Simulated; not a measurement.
# What other settings do to the phonons of Ti2CO2 monolayer

Wanted: the effect of changed and faulty phonon settings on Ti2CO2 monolayer.

Main program and level: unnamed code; DFT PBE, scalar-relativistic, plane waves, PAW; PAW set soft_1.

## Step 1: Set-up

The cell holds 5 atoms: 1 C, 2 Ti and 2 O. Its edges and angles: a = 3.029 Å, b = 3.029 Å, c = 32.600 Å, α = 90.0°, β = 90.0°, γ = 120.0°. Vacuum lies along c.

## Step 2: Linear response at the zone centre

The cell comes from relaxations at this level that are not shown. The zone centre comes first: it holds the modes that light can see, as far as symmetry allows. The response to a homogeneous field gives the Born charges and the dielectric tensor.

File input.yaml:

```yaml
crystal:
  lattice:
    - [3.0291224713, 0.0, 0.0]
    - [-1.5145612356, 2.6232970113, 0.0]
    - [0.0, 0.0, 32.6]
  atoms:
    - { symbol: C, position: [0.0, 0.0, 0.3067484663] }
    - { symbol: Ti, position: [0.3333333333, 0.6666666667, 0.3468405679] }
    - { symbol: Ti, position: [0.6666666667, 0.3333333333, 0.2666563646] }
    - { symbol: O, position: [0.6666666667, 0.3333333333, 0.374650916] }
    - { symbol: O, position: [0.3333333333, 0.6666666667, 0.2388460165] }
  periodic: [true, true, false]
kpoints:
  mp_grid: { grid: [18, 18, 1] }
hamiltonian:
  xc: pbe
  pseudopotentials: { kind: paw, paw: { folder: soft_1 } }
scf:
  occupations: { method: fixed }
output:
  eigenvalues: true
phonons:
  method: dfpt
  dielectric: true
```

Started as:

```bash
> dft run input.yaml --threads 4 --pin off --max-ram 16384MiB --backend cpu --events-out ev --progress --plain --runs-dir out
```

Numbers of over 12 decimals in the logs are rounded to 6 here.

The program printed:

```text
Warning: phonons.dielectric: true without phonons.rigid_motions: the static dielectric tensor ε⁰ will be withheld (ε∞, Z* and the rows of modes are given); for a crystal or a slab, whose only rigid motions are the translations, set phonons.rigid_motions: translations
Warning: crystal.symmetry: narrowed to the stabiliser of the run's FFT grids — unitary ops 12 → 6. A phonons.method: dfpt run fills in the rows of the dynamical matrix that it does not solve by its symmetry operations, which is exact only for operations that map its FFT grids onto themselves: filled in by any other, the frequencies could depend on the order in which like atoms are typed, or, by more than the grids' own error, on where the crystal sits among the grids' points. Excluded: 6 operations. The run can therefore solve more perturbations, solve them on more k-points, or both, and cost more. [rest of the remark cut]
Engine: dft, aarch64-unknown-linux-gnu
Pseudopotentials: kind: paw
Pseudopotential: C, paw, valence charge 4, recommended cutoff 420 eV (normal), soft_1/C.paw
Pseudopotential: Ti, paw, valence charge 12, recommended cutoff 420 eV (normal), soft_1/Ti.paw
Pseudopotential: O, paw, valence charge 6, recommended cutoff 420 eV (normal), soft_1/O.paw
Functional definition: PBE
  parameter kappa = 0.804
  parameter beta = 0.066725
  exchange = pbe_x(kappa = kappa, mu = beta*pi^2/3)
  correlation = pbe_c(beta = beta)
Crystal: 5 atoms, lattice volume = 259.049 Å³
Basis set: ecut = 420 eV, 4993 PW (Γ), exchange–correlation on 48×48×450 points (8 copies of the dense FFT grid, shifted against one another)
Bands: 25, of which v1, the nominal top of the filled ones, is band 20 counted from 1 (19 counted from 0)
Symmetry: 12 space group operations
k-points: 91 of 324 (irreducible under 2 space group operations, time reversal used)
Non-local potential: C, projectors of the file, l = 0: 2, l = 1: 2, l = 2: 1
Non-local potential: Ti, projectors of the file, l = 0: 3, l = 1: 2, l = 2: 3, l = 3: 1
Non-local potential: O, projectors of the file, l = 0: 2, l = 1: 2, l = 2: 1
PAW form: soft (Blöchl's): semilocal exchange-correlation on the pseudo side does not see the compensation charge
PAW one-centre angular grid: C, 110 points (default); XC on 64 Gauss nodes
PAW one-centre angular grid: Ti, 590 points (default); XC on 64 Gauss nodes
PAW one-centre angular grid: O, 110 points (default); XC on 64 Gauss nodes
Initial density: superposition of atomic densities (neutral atoms: chi_scale 0, normalization atom)
Initial wavefunctions: pseudopotential atomic-orbital guess
Functional: x = pbe(κ = 0.804, μ = 0.219515), c = pbe(β = 0.066725)
SCF iter   1: F=—  HF=-6397.696458 eV  |F-HF|=—  |Δ(HF+E_count)|=         —  Δρ=1.01e-1  dr2=3.13e1  ethr=3.10e-3  ⟨swp⟩=7.4  Hψ=13221  notcnv=0  defer=218
preconditioner: auto → Resta (q_TF=auto, 1.998 Å⁻¹)  ε∞=2.0  [insulator: Δε(μ)=2.842 eV  Ē_g=11.195 eV  n_scr=20 (ndim 8)  ℏωp=11.3 eV  f_vac=0.756  ε∞_Penn≈2.0  vacuum switching on, ρ_ref=9.1e-3 e/Å³]
SCF iter   2: F=—  HF=-6395.142394 eV  |F-HF|=—  |Δ(HF+E_count)|=    2.55e0  Δρ=1.19e-1  dr2=4.03e1  ethr=3.10e-3  ⟨swp⟩=6.7  Hψ=8831  notcnv=0  defer=207
SCF iter   3: F=—  HF=-6390.743900 eV  |F-HF|=—  |Δ(HF+E_count)|=    4.40e0  Δρ=2.35e-2  dr2=1.68e0  ethr=3.10e-3  ⟨swp⟩=4.4  Hψ=7303  notcnv=0  defer=221
SCF iter   4: F=—  HF=-6390.466075 eV  |F-HF|=—  |Δ(HF+E_count)|=   2.78e-1  Δρ=1.13e-2  dr2=2.85e-1  ethr=3.10e-3  ⟨swp⟩=2.7  Hψ=4026  notcnv=0  defer=236
SCF iter   5: F=—  HF=-6390.469149 eV  |F-HF|=—  |Δ(HF+E_count)|=   3.07e-3  Δρ=9.21e-3  dr2=2.34e-1  ethr=7.12e-4  ⟨swp⟩=3.6  Hψ=5507  notcnv=0  defer=245
SCF iter   6: F=—  HF=-6390.438731 eV  |F-HF|=—  |Δ(HF+E_count)|=   3.04e-2  Δρ=4.99e-3  dr2=6.78e-2  ethr=5.86e-4  ⟨swp⟩=2.5  Hψ=3156  notcnv=0  defer=247
SCF iter   7: F=—  HF=-6390.430222 eV  |F-HF|=—  |Δ(HF+E_count)|=   8.51e-3  Δρ=6.15e-4  dr2=1.13e-3  ethr=1.70e-4  ⟨swp⟩=3.5  Hψ=4798  notcnv=0  defer=260
SCF iter   8: F=—  HF=-6390.430210 eV  |F-HF|=—  |Δ(HF+E_count)|=   1.24e-5  Δρ=2.93e-4  dr2=2.63e-4  ethr=2.83e-6  ⟨swp⟩=3.2  Hψ=4616  notcnv=0  defer=272
SCF iter   9: F=—  HF=-6390.430163 eV  |F-HF|=—  |Δ(HF+E_count)|=   4.66e-5  Δρ=8.05e-5  dr2=1.37e-5  ethr=6.57e-7  ⟨swp⟩=3.1  Hψ=3919  notcnv=0  defer=269
SCF iter  10: F=—  HF=-6390.430167 eV  |F-HF|=—  |Δ(HF+E_count)|=   3.28e-6  Δρ=2.13e-5  dr2=8.95e-7  ethr=3.43e-8  ⟨swp⟩=3.6  Hψ=5106  notcnv=0  defer=262
SCF iter  11: F=—  HF=-6390.430158 eV  |F-HF|=—  |Δ(HF+E_count)|=   8.18e-6  Δρ=5.08e-6  dr2=3.53e-8  ethr=2.24e-9  ⟨swp⟩=3.4  Hψ=4985  notcnv=0  defer=249
SCF iter  12: F=—  HF=-6390.430158 eV  |F-HF|=—  |Δ(HF+E_count)|=   9.88e-9  Δρ=2.55e-6  dr2=8.36e-9  ethr=8.83e-11  ⟨swp⟩=4.0  Hψ=5192  notcnv=0  defer=245
SCF iter  13: F=—  HF=-6390.430158 eV  |F-HF|=—  |Δ(HF+E_count)|=   1.96e-9  Δρ=6.68e-7  dr2=8.91e-10  ethr=2.09e-11  ⟨swp⟩=2.4  Hψ=3967  notcnv=0  defer=245
SCF iter  14: F=-6390.430158 eV  HF=-6390.430158 eV  |F-HF|=3.64e-11  |Δ(HF+E_count)|=  3.44e-10  Δρ=1.44e-7  dr2=4.21e-11  ethr=1.00e-12  ⟨swp⟩=21.7  Hψ=24193  notcnv=0
SCF 1 converged in 14 iterations: F = -6390.430158 eV  dr2 = 4.21e-11
  greatest PAW one-centre occupation: 0.999 electrons in one spin orbital (limit 2), on the Ti atom at site 2 (counted from 0), in its partial waves of l = 0
DFPT response loops at Γ: preconditioner auto → none (the input reference at scf.mixing.eps_inf says where Resta's filter doesn't serve); β = 0.50; Broyden in place of MSR1
── the response to a field inside a basis, on 20×20×1 k-points: an SCF that follows is theirs, and a resumed run solves both again ──
Bands: 21, of which v1, the nominal top of the filled ones, is band 20 counted from 1 (19 counted from 0)
k-points: 110
Initial density: handed on by an earlier stage of this run
Initial wavefunctions: pseudopotential atomic-orbital guess (no wavefunctions were taken with the density)
Eigensolver: Dense (110 Hₖ)
SCF iter   1: F=—  HF=-6390.419678 eV  |F-HF|=—  |Δ(HF+E_count)|=         —  Δρ=1.11e-4  dr2=7.67e-6  ethr=1.00e-1
preconditioner: auto → Resta (q_TF=auto, 1.998 Å⁻¹)  ε∞=3.2  [insulator: Δε(μ)=0.358 eV  Ē_g=7.631 eV  n_scr=20 (ndim 8)  ℏωp=11.3 eV  f_vac=0.775  ε∞_Penn≈3.2  vacuum switching on, ρ_ref=4.2e-3 e/Å³]
SCF iter   2: F=—  HF=-6390.419680 eV  |F-HF|=—  |Δ(HF+E_count)|=   2.24e-6  Δρ=5.56e-5  dr2=4.45e-6  ethr=1.92e-8
SCF iter   3: F=—  HF=-6390.419681 eV  |F-HF|=—  |Δ(HF+E_count)|=   1.19e-6  Δρ=4.33e-5  dr2=3.92e-6  ethr=1.11e-8
SCF iter   4: F=-6390.419680 eV  HF=-6390.419680 eV  |F-HF|=3.11e-8  |Δ(HF+E_count)|=   4.38e-7  Δρ=4.11e-6  dr2=5.90e-8  ethr=9.79e-9
SCF 1 converged in 4 iterations: F = -6390.419680 eV  dr2 = 5.90e-8
DFPT response loops at Γ: mixed as the last ones told, above
SCF converged after 14 iterations
Free energy (F): -6390.430158 eV
Harris-Foulkes:  -6390.430158 eV  (|F-HF|=3.64e-11)
Internal energy: -6390.430158 eV  (E = F + TS)
E sigma→0 (E₀):  -6390.430158 eV
Fermi energy:    -5.791781 eV
--- Per-component energies (eV) ---
  E_band       = -1034.867327
  E_kinetic    = 981.211830
  E_local      = -116515.122680  (includes V_loc(G=0)·N_el)
  E_nonlocal   = 244.279375
  E_hartree    = 57612.023759
  E_xc         = -424.495940
  E_vxc        = -534.257682  (∫ρ·V_xc dr)
  E_paw        = -2505.321369  (= ΣΔE_a)
  E_vpaw       = -435.027390  (= ΣTr[D̂ρ^β])
  E_aug_tail   = 0.001428  (compensation charges beyond the density's cutoff)
  E_ewald      = 54216.993439
  E_smearing   = -0.000000  (= −TS)
  E_closure    = 0.000000  (closes the sum)
  Σ components = -6390.430158   (vs F -6390.430158, Δ=0.00e0)
--- Band table (eV; the first three rows and the last of 91) ---
  k-point 0: bands = [... 16 lower, -10.2665, -6.9101, -5.7918, -5.7918, -5.1555, -5.1555, -4.3463, -4.3463, ... 1 higher]
  k-point 1: bands = [... 16 lower, -10.1813, -6.8490, -6.1968, -6.0574, -4.9846, -4.8883, -4.4615, -4.3377, ... 1 higher]
  k-point 2: bands = [... 16 lower, -9.9937, -6.9257, -6.7356, -6.4634, -4.9980, -4.5590, -4.3546, -4.2245, ... 1 higher]
  k-point 90: bands = [... 16 lower, -9.8763, -8.6809, -8.4884, -8.2062, -4.8087, -4.1279, -4.0076, -3.5500, ... 1 higher]
--- Phonons (Γ-DFPT): 10 representative perturbations + reference, on 91 of 324 k-points (Σ response iterations 56) ---
  ASR residual: 1.177e-4 → 0.000e0 eV/Å²; symmetrization residual: 4.729e-6 eV/Å²
  The last average, over the group as it would stand without the narrowing to the FFT grids, took up to 1.865e-6 eV/Å² of the zone centre's force constants
  ASR residual per site (eV/Å²): 1.18e-4 7.87e-5 7.16e-5 1.05e-4 1.05e-4
  Γ frequencies (cm⁻¹): 0.00 0.00 0.00 126.34 126.34 225.14 225.14 284.54 405.67 405.67 508.70 508.70 577.50 587.13 747.89
  ε∞ (high-frequency dielectric tensor):
        5.176273    -0.000000     0.000000
       -0.000000     5.176273    -0.000000
        0.000000    -0.000000     1.166484
  α∞ (the layer's polarisability for a field applied outside it; Å, Gaussian; ε∞ is over the cell's 32.600 Å):
       10.834194    -0.000000     0.000000
       -0.000000    10.834194    -0.000000
        0.000000    -0.000000     0.431896
  ε⁰ (static dielectric tensor): not given — the deck does not say what the cell's rigid motions are, and on a molecule in a box or a wire the rigid rotations would enter the sum over the modes at Γ. For a crystal or a slab, whose only rigid motions are the translations, set phonons.rigid_motions: translations.
  Born effective charges Z* (e; rows j = field, columns β = displacement):
    site 0:
        -5.76327    0.00000    0.00000
         0.00000   -5.76327    0.00000
         0.00000    0.00000   -0.23741
    site 1:
         7.01201   -0.00000    0.00000
        -0.00000    7.01201   -0.00000
         0.00000   -0.00000    0.44647
    site 2:
         7.01201   -0.00000    0.00000
        -0.00000    7.01201   -0.00000
         0.00000   -0.00000    0.44647
    site 3:
        -4.13038    0.00000   -0.00000
         0.00000   -4.13038    0.00000
        -0.00000    0.00000   -0.32776
    site 4:
        -4.13038    0.00000   -0.00000
         0.00000   -4.13038    0.00000
        -0.00000    0.00000   -0.32776
  Z* charge neutrality: 3.040e-3 e pre-enforcement
  solved inside a basis spanned on kpoints, on 20×20×1 k-points transformed towards the longest dipole: ε∞ is read to err by 2.6e-2, Z* by 2.7e-2 e (field_mesh: kpoints solves on kpoints); Z* is corrected for what the basis lacks
  optical modes at Γ without the LO–TO term, one row a degenerate level:
      ω (cm⁻¹)  modes    IR ((D/Å)²/amu)
        126.34      2             0.0000
        225.14      2           306.8182
        284.54      1             0.0000
        405.67      2             0.0000
        508.70      2            13.9768
        577.50      1             0.4480
        587.13      1             0.0000
        747.89      1             0.1623
```

The job ended after 6 min (4 threads of Arm Neoverse V1, shared host; peak memory 2.8 GiB).

The column dr2 measures how far the density is from self-consistency, as an energy; F and HF (Harris–Foulkes) agree once it is small.

This run has no spin polarisation, although Ti can carry a moment.

Numbers from this step:

* gap on the k-mesh: 0.3319 eV
* sum-rule residual before enforcement: 1.18e-4 eV/Å²
* miss of the charge sum rule: 0.003040 e
* estimated error of the dielectric tensor: 0.02562
* estimated error of the Born charges: 0.02726 e
* point group: -3m
* area per atom: 1.589 Å²
* highest optical mode at the zone centre (no LO-TO term): 747.9 cm⁻¹
* lowest optical zone-centre mode: 126.3 cm⁻¹
* largest Born charge (third of the trace): 4.824 e

Without the LO-TO term. Patterns of degenerate modes are one choice out of their space. The modes at Γ (shares of kinetic energy by element, %):

| mode | frequency (cm⁻¹) | symmetry | C % | Ti % | O % |
| --- | --- | --- | --- | --- | --- |
| 1 | 0.0 | acoustic | 9 | 69 | 23 |
| 2 | 0.0 | acoustic | 9 | 69 | 23 |
| 3 | 0.0 | acoustic | 9 | 69 | 23 |
| 4 | 126.3 | Eg | 0 | 89 | 11 |
| 5 | 126.3 | Eg | 0 | 89 | 11 |
| 6 | 225.1 | Eu | 22 | 31 | 47 |
| 7 | 225.1 | Eu | 22 | 31 | 47 |
| 8 | 284.5 | A1g | 0 | 68 | 32 |
| 9 | 405.7 | Eg | 0 | 11 | 89 |
| 10 | 405.7 | Eg | 0 | 11 | 89 |
| 11 | 508.7 | Eu | 70 | 0 | 30 |
| 12 | 508.7 | Eu | 70 | 0 | 30 |
| 13 | 577.5 | A2u | 1 | 23 | 77 |
| 14 | 587.1 | A1g | 0 | 32 | 68 |
| 15 | 747.9 | A2u | 91 | 9 | 1 |

Displacements in mode 4 (126.3 cm⁻¹), the largest set to 1:
```
C1   0.00  0.00  0.00
Ti2 -0.01  1.00  0.00
Ti3  0.01 -1.00  0.00
O4  -0.01  0.60  0.00
O5   0.01 -0.60  0.00
```

Displacements in mode 15 (747.9 cm⁻¹), the largest set to 1:
```
C1   0.00  0.00  1.00
Ti2  0.00  0.00 -0.11
Ti3  0.00  0.00 -0.11
O4   0.00  0.00 -0.05
O5   0.00  0.00 -0.05
```

Before it was imposed, the acoustic sum rule was missed by 1.2e-4 eV/Å² and the charge sum rule by 0.0030 e. Small misses are needed for a sound result but don't prove that mesh and cutoff are converged. The lowest optical mode is real, 126 cm⁻¹.

## Step 3: Response at finite wavevector

Stability and thermal properties need the whole zone. Linear response on a 4×4×1 q mesh gives force constants as far as a supercell of that size would, and the tensors from the zone-centre run are typed in so that the long-range dipole term is interpolated apart.

input.yaml, the sections that differ from step 2:

```yaml
kpoints:
  mp_grid: { grid: [20, 20, 1] }
phonons:
  method: dfpt
  qmesh: [4, 4, 1]
  temperatures: { t_max: 1000, t_step: 50 }
  qpath:
    path:
      - [0.0, 0.0, 0.0]
      - [0.5, 0.0, 0.0]
      - [0.33333333, 0.33333333, 0.0]
      - [0.0, 0.0, 0.0]
    npoints: 10
  isolated: true
  non_analytic_term:
    high_frequency_dielectric_tensor: [[5.1763, 0.0, 0.0], [0.0, 5.1763, 0.0], [0.0, 0.0, 1.1665]]
    born_effective_charges:
      - { species: C, tensor: [[-5.7633, 0.0, 0.0], [0.0, -5.7633, 0.0], [0.0, 0.0, -0.2374]] }
      - { species: Ti, tensor: [[7.012, 0.0, 0.0], [0.0, 7.012, 0.0], [0.0, 0.0, 0.4465]] }
      - { species: Ti, tensor: [[7.012, 0.0, 0.0], [0.0, 7.012, 0.0], [0.0, 0.0, 0.4465]] }
      - { species: O, tensor: [[-4.1304, 0.0, 0.0], [0.0, -4.1304, 0.0], [0.0, 0.0, -0.3278]] }
      - { species: O, tensor: [[-4.1304, 0.0, 0.0], [0.0, -4.1304, 0.0], [0.0, 0.0, -0.3278]] }
    source: "zone-centre run at this cell"
# crystal, hamiltonian, scf, output: as in step 2
```

The program printed:

```text
Warning: phonons: the dynamical matrix that this run interpolates holds no multipole term above the dipole-dipole one, and a site of this crystal is no centre of inversion, so its interpolated transverse optical and acoustic branches and sound speeds can stay off near Gamma, and the density of states and the thermodynamics with them. What a run solves at a wave vector of phonons.qpoints, Gamma apart, where the deck admits one, is free of this, and under fd what a larger phonons.supercell samples
[...]
Crystal: 5 atoms, lattice volume = 259.049 Å³
Basis set: ecut = 420 eV, 4993 PW (Γ), exchange–correlation on 48×48×450 points (8 copies of the dense FFT grid, shifted against one another)
Bands: 25, of which v1, the nominal top of the filled ones, is band 20 counted from 1 (19 counted from 0)
Symmetry: 12 space group operations
k-points: 44 of 400 (irreducible under 6 space group operations, time reversal used)
[...]
SCF iter   1: F=—  HF=-6397.696539 eV  |F-HF|=—  |Δ(HF+E_count)|=         —  Δρ=1.01e-1  dr2=3.13e1  ethr=3.10e-3  ⟨swp⟩=7.3  Hψ=6402  notcnv=0  defer=112
[...]
SCF iter  15: F=-6390.430236 eV  HF=-6390.430236 eV  |F-HF|=5.18e-11  |Δ(HF+E_count)|=  3.55e-11  Δρ=2.12e-8  dr2=1.16e-12  ethr=1.00e-12  ⟨swp⟩=21.0  Hψ=10483  notcnv=0
SCF 1 converged in 15 iterations: F = -6390.430236 eV  dr2 = 1.16e-12
[...]
NSCF: frozen V_eff on 44 k-points
[...]
DFPT response loops at q = (0, 0, 0) (fractional): preconditioner auto → none (the input reference at scf.mixing.eps_inf says where Resta's filter doesn't serve); β = 0.50; Broyden in place of MSR1
[...]
SCF converged after 15 iterations
Free energy (F): -6390.430236 eV
[...]
Internal energy: -6390.430236 eV  (E = F + TS)
E sigma→0 (E₀):  -6390.430236 eV
Fermi energy:    -5.791826 eV
[...]
--- Band table (eV; the first three rows and the last of 44) ---
  k-point 0: bands = [... 16 lower, -10.2665, -6.9101, -5.7918, -5.7918, -5.1554, -5.1554, -4.3462, -4.3462, ... 1 higher]
  k-point 1: bands = [... 16 lower, -10.1962, -6.8594, -6.1344, -6.0181, -5.0004, -4.9272, -4.4569, -4.3400, ... 1 higher]
  k-point 2: bands = [... 16 lower, -10.0347, -6.8030, -6.7212, -6.3836, -4.9778, -4.6051, -4.3905, -4.2681, ... 1 higher]
  k-point 43: bands = [... 16 lower, -9.8807, -8.9335, -8.6223, -8.5582, -4.6663, -4.2231, -4.2190, -3.4367, ... 1 higher]
--- Phonons (Γ-DFPT): 10 representative perturbations + reference (Σ response iterations 57) ---
  ASR residual: 2.326e-5 → 0.000e0 eV/Å²; symmetrization residual: 3.675e-6 eV/Å²
[...]
ASR residual per site (eV/Å²): 7.25e-6 2.29e-5 2.33e-5 2.00e-5 1.78e-5
[...]
--- Phonons (arbitrary-q DFPT): 4 irreducible q on the 4×4×1 mesh ---
  q = [0.0000, 0.0000, 0.0000] (star 1, of the zone-centre solve; hermiticity 2.87e-7, symmetrization 4.99e-11, taken by the last average 1.54e-7): -0.00 -0.00 0.00 126.39 126.39 226.35 226.35 284.54 405.71 405.71 508.80 508.80 577.51 587.10 747.89
  q = [0.0000, 0.2500, 0.0000] (star 6, 15 solved perturbations on 210 of 400 k-point pairs; hermiticity 4.37e-7, symmetrization 1.00e-10, taken by the last average 1.18e-7): 124.93 127.62 163.09 231.89 248.04 294.28 308.60 349.29 380.81 467.42 521.32 537.29 551.23 665.81 708.96
[...]
q = [0.2500, 0.2500, 0.0000] (star 6, 10 solved perturbations in 3050 linear systems a pass and spin channel, the states on 400 of 400 k-point pairs; hermiticity 1.99e-7, symmetrization 5.52e-11, taken by the last average 1.97e-7): 132.42 192.08 192.28 273.99 325.98 372.46 398.03 407.35 418.33 426.99 506.47 513.37 583.57 651.48 669.28
  sum rule: each row above includes the acoustic sum rule's correction from the zone centre's row sums; it moved no ω² by more than (0.58 cm⁻¹)²
  mesh force constants: q→R imaginary residual 2.69e-18; ASR residual 2.326e-5 → 0.000e0 eV/Å²; symmetrization residual 1.776e-14 eV/Å²
  interpolated dispersion: 31 rows × 15 modes
  density of states and harmonic sums: on the 24×24×1 q-mesh, interpolated from the force constants of a 4×4×1 supercell (with the dipole–dipole term of supplied tensors)
  largest difference from the sums on the solved wave vectors: F 3.54e-2 eV, S 5.14e-5 and C_V 1.54e-5 eV/K
  zero-point energy: 0.362228 eV/cell   skipped modes (ω ≤ 0): 3   left out of the sums: 3.47e-4 of the cell's modes: C_V's classical limit lies that fraction below 3 k_B per atom; for a crystal, a wire or a layer, F and S can be off by more, and a phonons.interpolated_qmesh denser along its periods is the remedy for the sampling
```

The job ended after 33 min (4 threads; peak memory 5.4 GiB; 2.2 h of CPU time).

This step gave:

```
sum-rule residual before enforcement                    : 2.33e-5 eV/Å²
lowest frequency on the path                            : 0 cm⁻¹
highest frequency on the path or at a solved wavevector : 747.9 cm⁻¹
mean frequency                                          : 388.3 cm⁻¹
lowest optical zone-centre mode                         : 126.4 cm⁻¹
lowest mode on the q mesh (acoustic modes at Γ apart)   : 124.9 cm⁻¹
zero-point energy per atom                              : 72.45 meV
heat capacity at 300 K                                  : 18.43 J/(mol atoms K)
vibrational entropy at 300 K                            : 16.29 J/(mol atoms K)
```

Frequencies (cm⁻¹) solved at each irreducible wavevector; negative means imaginary. Frequencies by wavevector, by row:

| q in reciprocal lattice units | star | mode 1 | mode 2 | mode 3 | mode 4 | mode 13 | mode 14 | mode 15 |
| --- | --- | --- | --- | --- | --- | --- | --- | --- |
| 0 0 0 | 1 | 0 | 0 | 0 | 126.4 | 577.5 | 587.1 | 747.9 |
| 0 0.25 0 | 6 | 124.9 | 127.6 | 163.1 | 231.9 | 551.2 | 665.8 | 709 |
| 0 -0.5 0 | 3 | 157.1 | 159 | 177.3 | 180 | 547.8 | 623.9 | 702.7 |
| 0.25 0.25 0 | 6 | 132.4 | 192.1 | 192.3 | 274 | 583.6 | 651.5 | 669.3 |

Symmetry leaves 4 wavevectors to solve. The lowest mode among them, the acoustic zeros apart, lies at q = (0, 0.25, 0) and is real, 125 cm⁻¹.

(Part 1 of 2 ends here.)

[Logs are printed without paths, hosts, clocks, repeated set-up lines and the standing remarks that a program may print on its own settings, such as how far it seeks lower states.]

[Hosts, paths, dates, database ids (printed as entryN), source tags and the programs' standing remarks are cut or masked in the printed files.]
